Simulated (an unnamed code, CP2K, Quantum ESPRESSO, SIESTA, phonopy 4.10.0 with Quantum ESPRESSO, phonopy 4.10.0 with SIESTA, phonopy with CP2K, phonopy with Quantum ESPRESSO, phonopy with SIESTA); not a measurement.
# SnHBr (P3m1): modes at Γ in several programs

Is this structure of SnHBr (P3m1) stable at the zone centre, and do the programs agree?

Main program and level: Quantum ESPRESSO 7.5; DFT PBE, scalar-relativistic, plane waves, PseudoDojo norm-conserving pseudopotentials (first level).

Most raw output is cut from this account.

The structure was built from a prototype and need not be the compound's stable phase.

### Step 1. Set-up

It takes space group P3m1 (No. 156, trigonal). Conventional cell: a = 3.691 Å, b = 3.691 Å, c = 5.906 Å, α = 90.00°, β = 90.00°, γ = 120.00°. Sn has 3 H at 2.59 Å and 3 Br at 2.59 Å nearest. Br has 3 Sn at 2.59 Å nearest. Nearest to H lie 3 Sn at 2.59 Å. Farther neighbours and most contacts between anions are not listed.

As a file:

```cif
data_structure
_symmetry_space_group_name_H-M 'P3m1'
_symmetry_Int_Tables_number 156
_cell_length_a 3.6911
_cell_length_b 3.6911
_cell_length_c 5.9057
_cell_angle_alpha 90.000
_cell_angle_beta 90.000
_cell_angle_gamma 120.000
_cell_volume 69.68
loop_
_atom_site_label
_atom_site_type_symbol
_atom_site_symmetry_multiplicity
_atom_site_Wyckoff_symbol
_atom_site_fract_x
_atom_site_fract_y
_atom_site_fract_z
_atom_site_occupancy
Sn1 Sn 1 a 0.00000 0.00000 0.00000 1
Br1 Br 1 b 0.33333 0.66667 0.25000 1
H1 H 1 c 0.66667 0.33333 0.75000 1
```

### Step 2. A first look

A cheap run with smearing and empty bands tells whether the crystal has a gap, which sets the smearing width and the k meshes later on.

This step: DFT PBE, scalar-relativistic, plane waves, PAW; PAW set soft_1 (unnamed code).

Input file input.yaml:

```yaml
crystal:
  lattice:
    - [3.69106131, 0.0, 0.0]
    - [-1.84553065, 3.19655286, 0.0]
    - [0.0, 0.0, 5.90569809]
  atoms:
    - { symbol: Sn, position: [0.0, 0.0, 0.0] }
    - { symbol: Br, position: [0.33333333, 0.66666667, 0.25] }
    - { symbol: H, position: [0.66666667, 0.33333333, 0.75] }
kpoints:
  mp_grid: { grid: [6, 6, 4] }
hamiltonian:
  xc: pbe
  pseudopotentials: { kind: paw, paw: { folder: soft_1 } }
scf:
  occupations: { method: gaussian, width: 0.1 }
output:
  forces: true
  stress: true
  eigenvalues: true
```

On the command line:

```sh
dft run input.yaml --threads 4 --pin off --max-ram 9216MiB --backend cpu --events-out ev --progress --plain --runs-dir out
```

Elapsed: 0.77 s, on 4 threads of Arm Neoverse V2, shared host; peak memory 0.33 GiB.

Numbers from this step:

- pressure: 14.14 GPa
- gap on the k-mesh: 1.419 eV
- volume per atom: 23.23 Å³

A gap of 1.4 eV opens on this mesh, so the crystal is taken as an insulator; the start stands at 14 GPa.

### Step 3. The level's own cell, Quantum ESPRESSO PBE

A level has its own equilibrium cell, which is sought here; levels that aren't relaxed below take the first one's cell. Plane waves with PseudoDojo NC potentials: the basis doesn't move with the atoms and converges with the cutoff.

This step: DFT PBE, scalar-relativistic, plane waves, PseudoDojo norm-conserving pseudopotentials (Quantum ESPRESSO 7.5).

Input file relax.py:

```python
import os
import numpy as np
from ase.io import read, write
from ase.calculators.espresso import Espresso, EspressoProfile
from ase.constraints import FixSymmetry
from ase.optimize import BFGS
from ase.filters import FrechetCellFilter

def calculator(label):
    return Espresso(profile=EspressoProfile(command='mpirun -n 4 pw.x -nk 4', pseudo_dir=os.path.abspath('pseudo')), directory=label,
                    pseudopotentials={'Sn': 'Sn.upf', 'Br': 'Br.upf', 'H': 'H.upf'}, kpts=(9, 9, 4),
                    input_data=dict(ecutwfc=75.0, ecutrho=300.0, occupations='smearing', smearing='gaussian', degauss=0.002, conv_thr=1e-10,
                                    mixing_beta=0.7, electron_maxstep=200, tprnfor=True, tstress=True, disk_io='none'))

atoms = read('POSCAR')
atoms.set_constraint(FixSymmetry(atoms, symprec=1e-3))
atoms.calc = calculator('relax')
opt = BFGS(FrechetCellFilter(atoms), trajectory='relax.traj')
if not opt.run(fmax=0.002, steps=80):
    raise RuntimeError('relaxation not converged')
print('cell', atoms.cell.cellpar().round(4), 'volume per atom', round(atoms.get_volume() / len(atoms), 4))
```

Input file POSCAR:

```
Sn Br H 
 1.0000000000000000
     3.6910613099999998    0.0000000000000000    0.0000000000000000
    -1.8455306499999999    3.1965528600000002    0.0000000000000000
     0.0000000000000000    0.0000000000000000    5.9056980899999996
 Sn  Br  H  
   1   1   1
Direct
  0.0000000000000000  0.0000000000000000  0.0000000000000000
  0.3333333300000000  0.6666666700000001  0.2500000000000000
  0.6666666700000000  0.3333333300000000  0.7499999999999999
```

On the command line:

```sh
python relax.py
```

Step by step (22 of 32):

```csv
step,energy less that of the first step (eV),largest force (eV/Å),volume (Å³)
1,0.0000,4.8697,69.68
2,-0.6241,3.3570,71.76
4,-1.3206,0.7891,77.47
5,-1.3614,0.7028,78.43
7,-1.4637,0.7290,79.20
8,-1.5345,0.5401,78.44
10,-1.5991,0.1406,75.43
11,-1.6020,0.0753,74.97
13,-1.6029,0.0348,75.01
14,-1.6035,0.0260,75.07
16,-1.6063,0.0485,75.16
17,-1.6073,0.0554,75.04
19,-1.6084,0.0806,74.56
20,-1.6101,0.1064,73.77
22,-1.6218,0.2918,67.20
23,-1.6288,0.3059,66.44
25,-1.6605,0.0698,59.81
26,-1.6726,0.0519,63.18
28,-1.6743,0.0114,62.40
29,-1.6744,0.0074,62.47
31,-1.6744,0.0026,62.50
32,-1.6744,0.0008,62.46
```

```csv
cell as run,before,after,change
a (Å),3.691,3.920,+6.2 %
b (Å),3.691,3.920,+6.2 %
c (Å),5.906,4.693,-20.5 %
volume (Å³/atom),23.23,20.82,-10.4 %
```

The atoms that moved most (Å, as changes of fractional coordinates times the final cell):

```csv
atom,dx,dy,dz,length
Sn1,0.000,0.000,-0.658,0.658
H3,0.000,0.000,0.332,0.332
Br2,0.000,0.000,0.327,0.327
```

The relaxed structure:

```xyz
3
Lattice="3.9203 0.0000 0.0000 -1.9602 3.3951 0.0000 0.0000 0.0000 4.6931" Properties=species:S:1:pos:R:3 pbc="T T T"
Sn    0.0000    0.0000   -0.6581
Br    0.0000    2.2634    1.4998
H     1.9602    1.1317    3.8513
```

Worked out from the results:

- volume per atom: 20.82 Å³

The cutoff is raised for this step, since the stress converges more slowly than the forces and a low one would shrink the cell.

### Step 4. Forces on displaced atoms, Quantum ESPRESSO PBE (own cell)

At the zone centre all cells move alike, so single atoms of the unit cell are moved, by 0.03 Å along the few directions that symmetry leaves unlike.

Input file forces.py:

```python
import os
import numpy as np
from ase.io import read, write
from ase.calculators.espresso import Espresso, EspressoProfile
from glob import glob

def calculator(label):
    return Espresso(profile=EspressoProfile(command='mpirun -n 4 pw.x -nk 4', pseudo_dir=os.path.abspath('pseudo')), directory=label,
                    pseudopotentials={'Sn': 'Sn.upf', 'Br': 'Br.upf', 'H': 'H.upf'}, kpts=(9, 9, 4),
                    input_data=dict(ecutwfc=64.0, ecutrho=256.0, occupations='smearing', smearing='gaussian', degauss=0.002, conv_thr=1e-10,
                                    mixing_beta=0.7, electron_maxstep=200, tprnfor=True, tstress=False, disk_io='none'))

forces = []
for name in sorted(glob('POSCAR-*')):
    atoms = read(name, format='vasp')
    atoms.calc = calculator(name.replace('POSCAR', 'disp'))
    forces.append(atoms.get_forces())
    print(name, 'energy', round(atoms.get_potential_energy(), 6), 'eV  largest force', round(float(abs(forces[-1]).max()), 5), 'eV/A', flush=True)
np.save('forces.npy', np.array(forces))
```

Input file POSCAR:

```
Sn Br H 
 1.0000000000000000
     3.9203471614011360    0.0000000000000000    0.0000000000000000
    -1.9601735807005682    3.3951202334275976    0.0000000000000000
     0.0000000000000000    0.0000000000000000    4.6930500999999998
 Sn  Br  H  
   1   1   1
Direct
  0.0000000000000000  0.0000000000000000 -0.1402278000000000
  0.3333333333333332  0.6666666666666665  0.3195887000000000
  0.6666666666666665  0.3333333333333333  0.8206392000000000
```

Input file displace.py:

```python
import phonopy
from phonopy.interface.calculator import read_crystal_structure, write_supercells_with_displacements

cell, info = read_crystal_structure('POSCAR', interface_mode='vasp')
ph = phonopy.Phonopy(cell, supercell_matrix=[1, 1, 1], primitive_matrix='P')
ph.generate_displacements(distance=0.03)
write_supercells_with_displacements('vasp', ph.supercell, ph.supercells_with_displacements)
ph.save('phonopy_disp.yaml')
print(len(ph.supercells_with_displacements), 'displaced supercells of', len(ph.supercell), 'atoms')
```

On the command line:

```sh
python displace.py
python forces.py
```

The largest force components lie between 0.014 and 0.035 eV/Å.

### Step 5. Force constants by phonopy, Quantum ESPRESSO PBE (own cell)

Forces over shifts give the constants, symmetry fills in the rest, and the drift of the forces is removed so that the acoustic modes vanish at Γ.

Input file phonons.py:

```python
import numpy as np
import phonopy

ph = phonopy.load('phonopy_disp.yaml', produce_fc=False, is_nac=False)
f = np.load('forces.npy')
ph.forces = f - f.mean(axis=1, keepdims=True)
ph.produce_force_constants()
ph.symmetrize_force_constants()
ph.run_qpoints([[0, 0, 0]])
print('THz', np.round(ph.qpoints.frequencies[0], 3))
ph.set_irreps([0, 0, 0], degeneracy_tolerance=0.05)
ph.show_irreps()
```

On the command line:

```sh
python phonons.py
```

Numbers from this step:

| Item | Value |
| --- | --- |
| highest optical zone-centre mode (no LO-TO term) | 614.8 cm⁻¹ |
| lowest optical zone-centre mode | -51.5 cm⁻¹ |

No LO-TO term; unit eigenvectors of the mass-weighted matrix. The modes at Γ (shares of kinetic energy by element, %) (negative means imaginary):

```csv
mode,frequency (cm⁻¹),Sn %,Br %,H %
1,-51.5,40,58,1
2,-51.5,40,58,1
3,0.0,59,40,1
4,0.0,59,40,1
5,0.0,59,40,1
6,60.9,40,59,0
7,489.1,0,2,98
8,489.1,0,2,98
9,614.8,0,1,99
```

Displacements in mode 1 (-51.5 cm⁻¹), the largest set to 1:
```
Sn1 -0.24 -0.50  0.00
Br2  0.35  0.73  0.00
H3   0.47  1.00  0.00
```

Displacements in mode 6 (60.9 cm⁻¹), the largest set to 1:
```
Sn1  0.00  0.00 -0.68
Br2  0.00  0.00  1.00
H3   0.00  0.00  0.52
```

The lowest optical mode at Γ is imaginary, 52i cm⁻¹.

### Step 6. Atoms to rest in the given cell, SIESTA PBE DZP

The cell is kept, and the atoms are brought to rest at this level, so that the force constants belong to its own geometry. Strictly confined atomic orbitals (DZP) keep the basis small; forces then carry an error of the basis and a ripple from the real-space grid.

This step: DFT PBE, numerical atomic orbitals (DZP), PseudoDojo norm-conserving pseudopotentials converted to PSML (SIESTA 5.4.2).

Input file relax.py:

```python
import os
import numpy as np
from ase.io import read, write
from ase.units import Rydberg
from ase.calculators.siesta import Siesta
from ase.calculators.siesta.parameters import Species
from ase.constraints import FixSymmetry
from ase.optimize import BFGS

def calculator(label):
    return Siesta(label='siesta', directory=label, command='mpirun -n 4 siesta < PREFIX.fdf > PREFIX.out', xc='PBE', basis_set='DZP',
                  energy_shift=0.002 * Rydberg, mesh_cutoff=800 * Rydberg, spin='non-polarized', pseudo_path=os.path.abspath('pseudo'), symlink_pseudos=True,
                  species=[Species(symbol=e, basis_set='DZP', pseudopotential=e + '.psml') for e in ['Sn', 'Br', 'H']],
                  fdf_arguments={'kgrid.MonkhorstPack': ['9 0 0 0.0', '0 9 0 0.0', '0 0 6 0.0'], 'SCF.DM.Tolerance': 1e-6, 'MaxSCFIterations': 200, 'SCF.MustConverge': True,
                                 'ElectronicTemperature': '0.01 eV', 'SCF.Mixer.Weight': 0.2, 'SCF.Mixer.History': 8, 'Diag.ParallelOverK': True,
                                 'Grid.CellSampling': ['0.5 0.5 0.0', '0.5 0.0 0.5', '0.0 0.5 0.5']})

atoms = read('POSCAR')
atoms.set_constraint(FixSymmetry(atoms, symprec=1e-3))
atoms.calc = calculator('relax')
opt = BFGS(atoms, trajectory='relax.traj')
if not opt.run(fmax=0.002, steps=80):
    raise RuntimeError('relaxation not converged')
print('cell', atoms.cell.cellpar().round(4), 'volume per atom', round(atoms.get_volume() / len(atoms), 4))
```

POSCAR is that of step 4.

On the command line:

```sh
python relax.py
```

The steps of the relaxation:

```csv
step,energy less that of the first step (eV),largest force (eV/Å)
1,0.0000,0.1953
2,-0.0008,0.1893
3,-0.0142,0.0537
4,-0.0150,0.0507
5,-0.0151,0.0473
6,-0.0152,0.0435
7,-0.0154,0.0362
8,-0.0157,0.0238
9,-0.0158,0.0069
10,-0.0159,0.0018
```

The atoms that moved most (Å):

```csv
atom,dx,dy,dz,length
Sn1,0.000,0.000,-0.126,0.126
Br2,0.000,0.000,0.065,0.065
H3,0.000,0.000,0.061,0.061
```

The relaxed structure:

```xyz
3
Lattice="3.9203 0.0000 0.0000 -1.9602 3.3951 0.0000 0.0000 0.0000 4.6931" Properties=species:S:1:pos:R:3 pbc="T T T"
Sn    0.0000    0.0000   -0.7838
Br    0.0000    2.2634    1.5649
H     1.9602    1.1317    3.9119
```

The free energy falls by 5.3 meV an atom, and the optimiser's largest gradient ends at 0.002 eV/Å.

### Step 7. Displaced cells, SIESTA PBE DZP

Input file forces.py:

```python
import os
import numpy as np
from ase.io import read, write
from ase.units import Rydberg
from ase.calculators.siesta import Siesta
from ase.calculators.siesta.parameters import Species
from glob import glob

def calculator(label):
    return Siesta(label='siesta', directory=label, command='mpirun -n 4 siesta < PREFIX.fdf > PREFIX.out', xc='PBE', basis_set='DZP',
                  energy_shift=0.002 * Rydberg, mesh_cutoff=800 * Rydberg, spin='non-polarized', pseudo_path=os.path.abspath('pseudo'), symlink_pseudos=True,
                  species=[Species(symbol=e, basis_set='DZP', pseudopotential=e + '.psml') for e in ['Sn', 'Br', 'H']],
                  fdf_arguments={'kgrid.MonkhorstPack': ['9 0 0 0.0', '0 9 0 0.0', '0 0 6 0.0'], 'SCF.DM.Tolerance': 1e-6, 'MaxSCFIterations': 200, 'SCF.MustConverge': True,
                                 'ElectronicTemperature': '0.01 eV', 'SCF.Mixer.Weight': 0.2, 'SCF.Mixer.History': 8, 'Diag.ParallelOverK': True,
                                 'Grid.CellSampling': ['0.5 0.5 0.0', '0.5 0.0 0.5', '0.0 0.5 0.5']})

forces = []
for name in sorted(glob('POSCAR-*')):
    atoms = read(name, format='vasp')
    atoms.calc = calculator(name.replace('POSCAR', 'disp'))
    forces.append(atoms.get_forces())
    print(name, 'energy', round(atoms.get_potential_energy(), 6), 'eV  largest force', round(float(abs(forces[-1]).max()), 5), 'eV/A', flush=True)
np.save('forces.npy', np.array(forces))
```

Input file POSCAR:

```
Sn Br H 
 1.0000000000000000
     3.9203471614011360    0.0000000000000000    0.0000000000000000
    -1.9601735807005682    3.3951202334275976    0.0000000000000000
     0.0000000000000000    0.0000000000000000    4.6930500999999998
 Sn  Br  H  
   1   1   1
Direct
  0.0000000000000000  0.0000000000000000 -0.1670074000000000
  0.3333333333333332  0.6666666666666665  0.3334578000000000
  0.6666666666666665  0.3333333333333333  0.8335515999999999
```

displace.py is that of step 4.

On the command line:

```sh
python displace.py
python forces.py
```

Worked out from the results:

```
net force left over, by displaced cell : 1.00e-4, 9.00e-5, 9.00e-5, 3.00e-5, 6.00e-5, 8.00e-5 eV/Å
```

The largest force components lie between 0.015 and 0.038 eV/Å.

### Step 8. Force constants by phonopy, SIESTA PBE DZP

phonons.py is that of step 5.

On the command line:

```sh
python phonons.py
```

Worked out from the results:

```
highest optical zone-centre mode (no LO-TO term) : 651.1 cm⁻¹
lowest optical zone-centre mode                  : 26.31 cm⁻¹
```

No LO-TO term; unit eigenvectors of the mass-weighted matrix. The modes at Γ (shares of kinetic energy by element, %):

```csv
mode,frequency (cm⁻¹),Sn %,Br %,H %
1,0.0,59,40,1
2,0.0,59,40,1
3,0.0,59,40,1
4,26.3,40,59,0
5,26.3,40,59,0
6,61.9,40,59,0
7,549.7,0,1,99
8,549.7,0,1,99
9,651.1,0,1,99
```

Displacements in mode 5 (26.3 cm⁻¹), the largest set to 1:
```
Sn1  0.00 -0.68  0.00
Br2  0.00  1.00  0.00
H3   0.00  0.64  0.00
```

Displacements in mode 9 (651.1 cm⁻¹), the largest set to 1:
```
Sn1  0.00  0.00  0.00
Br2  0.00  0.00 -0.01
H3   0.00  0.00  1.00
```

The highest optical mode goes from 615 cm⁻¹ in the first level to 651 cm⁻¹ in the same cell. The imaginary modes of the first level are gone.

### Step 9. Side by side: Quantum ESPRESSO PBE PseudoDojo 64 (own cell) and SIESTA PBE DZP

Modes are matched by rank at each shared wavevector, so modes of unlike symmetry can be paired where their order differs.

Numbers from this step:

| Quantity | Value |
| --- | --- |
| root-mean-square difference | 58.85 cm⁻¹ |
| largest difference | 77.81 cm⁻¹ |

Mode numbers are those of the first run; the acoustic modes at Γ are left out. Frequencies side by side, by row:

```csv
q (reciprocal lattice),mode,Quantum ESPRESSO PBE PseudoDojo 64 (own cell) (cm⁻¹),SIESTA PBE DZP (cm⁻¹)
0 0 0,1,-51.5,26.31
0 0 0,2,-51.5,26.31
0 0 0,6,60.9,61.91
0 0 0,7,489.1,549.7
0 0 0,8,489.1,549.7
0 0 0,9,614.8,651.1
```

The largest difference on the solved modes is 77.8 cm⁻¹, 13 % of the first level's highest frequency, between 52i and 26 cm⁻¹ as paired by rank.

### Step 10. Atoms to rest in the given cell, CP2K PBE DZVP-MOLOPT-SR-GTH

The cell is kept, and the atoms are brought to rest at this level, so that the force constants belong to its own geometry. Gaussian orbitals (DZVP-MOLOPT-SR-GTH) carry the states and a plane-wave grid the density; both limit the forces.

This step: DFT PBE, Gaussian and plane waves, DZVP-MOLOPT-SR-GTH basis, GTH pseudopotentials (CP2K 2026.2).

Input file relax.py:

```python
import os
import numpy as np
from ase.io import read, write
from ase.units import Rydberg
from ase.calculators.cp2k import CP2K
from ase.constraints import FixSymmetry
from ase.optimize import BFGS

INP = '''&FORCE_EVAL
 &DFT
  &XC
   &XC_FUNCTIONAL PBE
   &END
  &END
  &MGRID
   REL_CUTOFF 60
  &END
  &QS
   EPS_DEFAULT 1E-12
  &END
  &KPOINTS
   SCHEME MONKHORST-PACK 9 9 6
   GAMMA_CENTERED T
  &END
  &SCF
   EPS_SCF 2E-8
   SCF_GUESS ATOMIC
   ADDED_MOS 8
   &DIAGONALIZATION
   &END
   &MIXING
    METHOD BROYDEN_MIXING
    ALPHA 0.2
    NBUFFER 10
   &END
   &SMEAR
    METHOD FERMI_DIRAC
    ELECTRONIC_TEMPERATURE 300
   &END
  &END
 &END
&END'''

def calculator(label):
    return CP2K(command='mpirun -n 4 cp2k.psmp -s', label=label, xc=None, basis_set='DZVP-MOLOPT-SR-GTH', basis_set_file='BASIS_MOLOPT',
                potential_file='GTH_POTENTIALS', pseudo_potential='GTH-PBE', cutoff=800 * Rydberg, max_scf=200,
                stress_tensor=False, print_level='MEDIUM', inp=INP)

atoms = read('POSCAR')
atoms.set_constraint(FixSymmetry(atoms, symprec=1e-3))
atoms.calc = calculator('relax')
opt = BFGS(atoms, trajectory='relax.traj')
if not opt.run(fmax=0.002, steps=80):
    raise RuntimeError('relaxation not converged')
print('cell', atoms.cell.cellpar().round(4), 'volume per atom', round(atoms.get_volume() / len(atoms), 4))
```

Input file POSCAR:

```
Sn Br H 
 1.0000000000000000
     3.9203471614011360    0.0000000000000000    0.0000000000000000
    -1.9601735807005682    3.3951202334275976    0.0000000000000000
     0.0000000000000000    0.0000000000000000    4.6930500999999998
 Sn  Br  H  
   1   1   1
Direct
  0.0000000000000000  0.0000000000000000 -0.1402278000000000
  0.3333333333333332  0.6666666666666665  0.3195887000000000
  0.6666666666666665  0.3333333333333333  0.8206392000000000
```

On the command line:

```sh
python relax.py
```

Step by step:

```csv
step,energy less that of the first step (eV),largest force (eV/Å)
1,0.0000,0.1420
2,-0.0004,0.1390
3,-0.0107,0.0262
4,-0.0109,0.0280
5,-0.0110,0.0267
6,-0.0110,0.0253
7,-0.0111,0.0185
8,-0.0112,0.0090
9,-0.0112,0.0014
```

The atoms that moved most (Å):

```csv
atom,dx,dy,dz,length
Sn1,0.000,0.000,-0.126,0.126
Br2,0.000,0.000,0.066,0.066
H3,0.000,0.000,0.060,0.060
```

Final coordinates:

```xyz
3
Lattice="3.9203 0.0000 0.0000 -1.9602 3.3951 0.0000 0.0000 0.0000 4.6931" Properties=species:S:1:pos:R:3 pbc="T T T"
Sn    0.0000    0.0000   -0.7843
Br    0.0000    2.2634    1.5654
H     1.9602    1.1317    3.9116
```

The free energy falls by 3.7 meV an atom, and the optimiser's largest gradient ends at 0.001 eV/Å.

[end of part 1 of 2]

[Host names and launcher messages were left out of these logs when they were recorded.]

[Logs are printed without paths, hosts, clocks, repeated set-up lines and the standing remarks that a program may print on its own settings, such as how far it seeks lower states.]

[Hosts, paths, dates, database ids (printed as entryN), source tags and the programs' standing remarks are cut or masked in the printed files.]
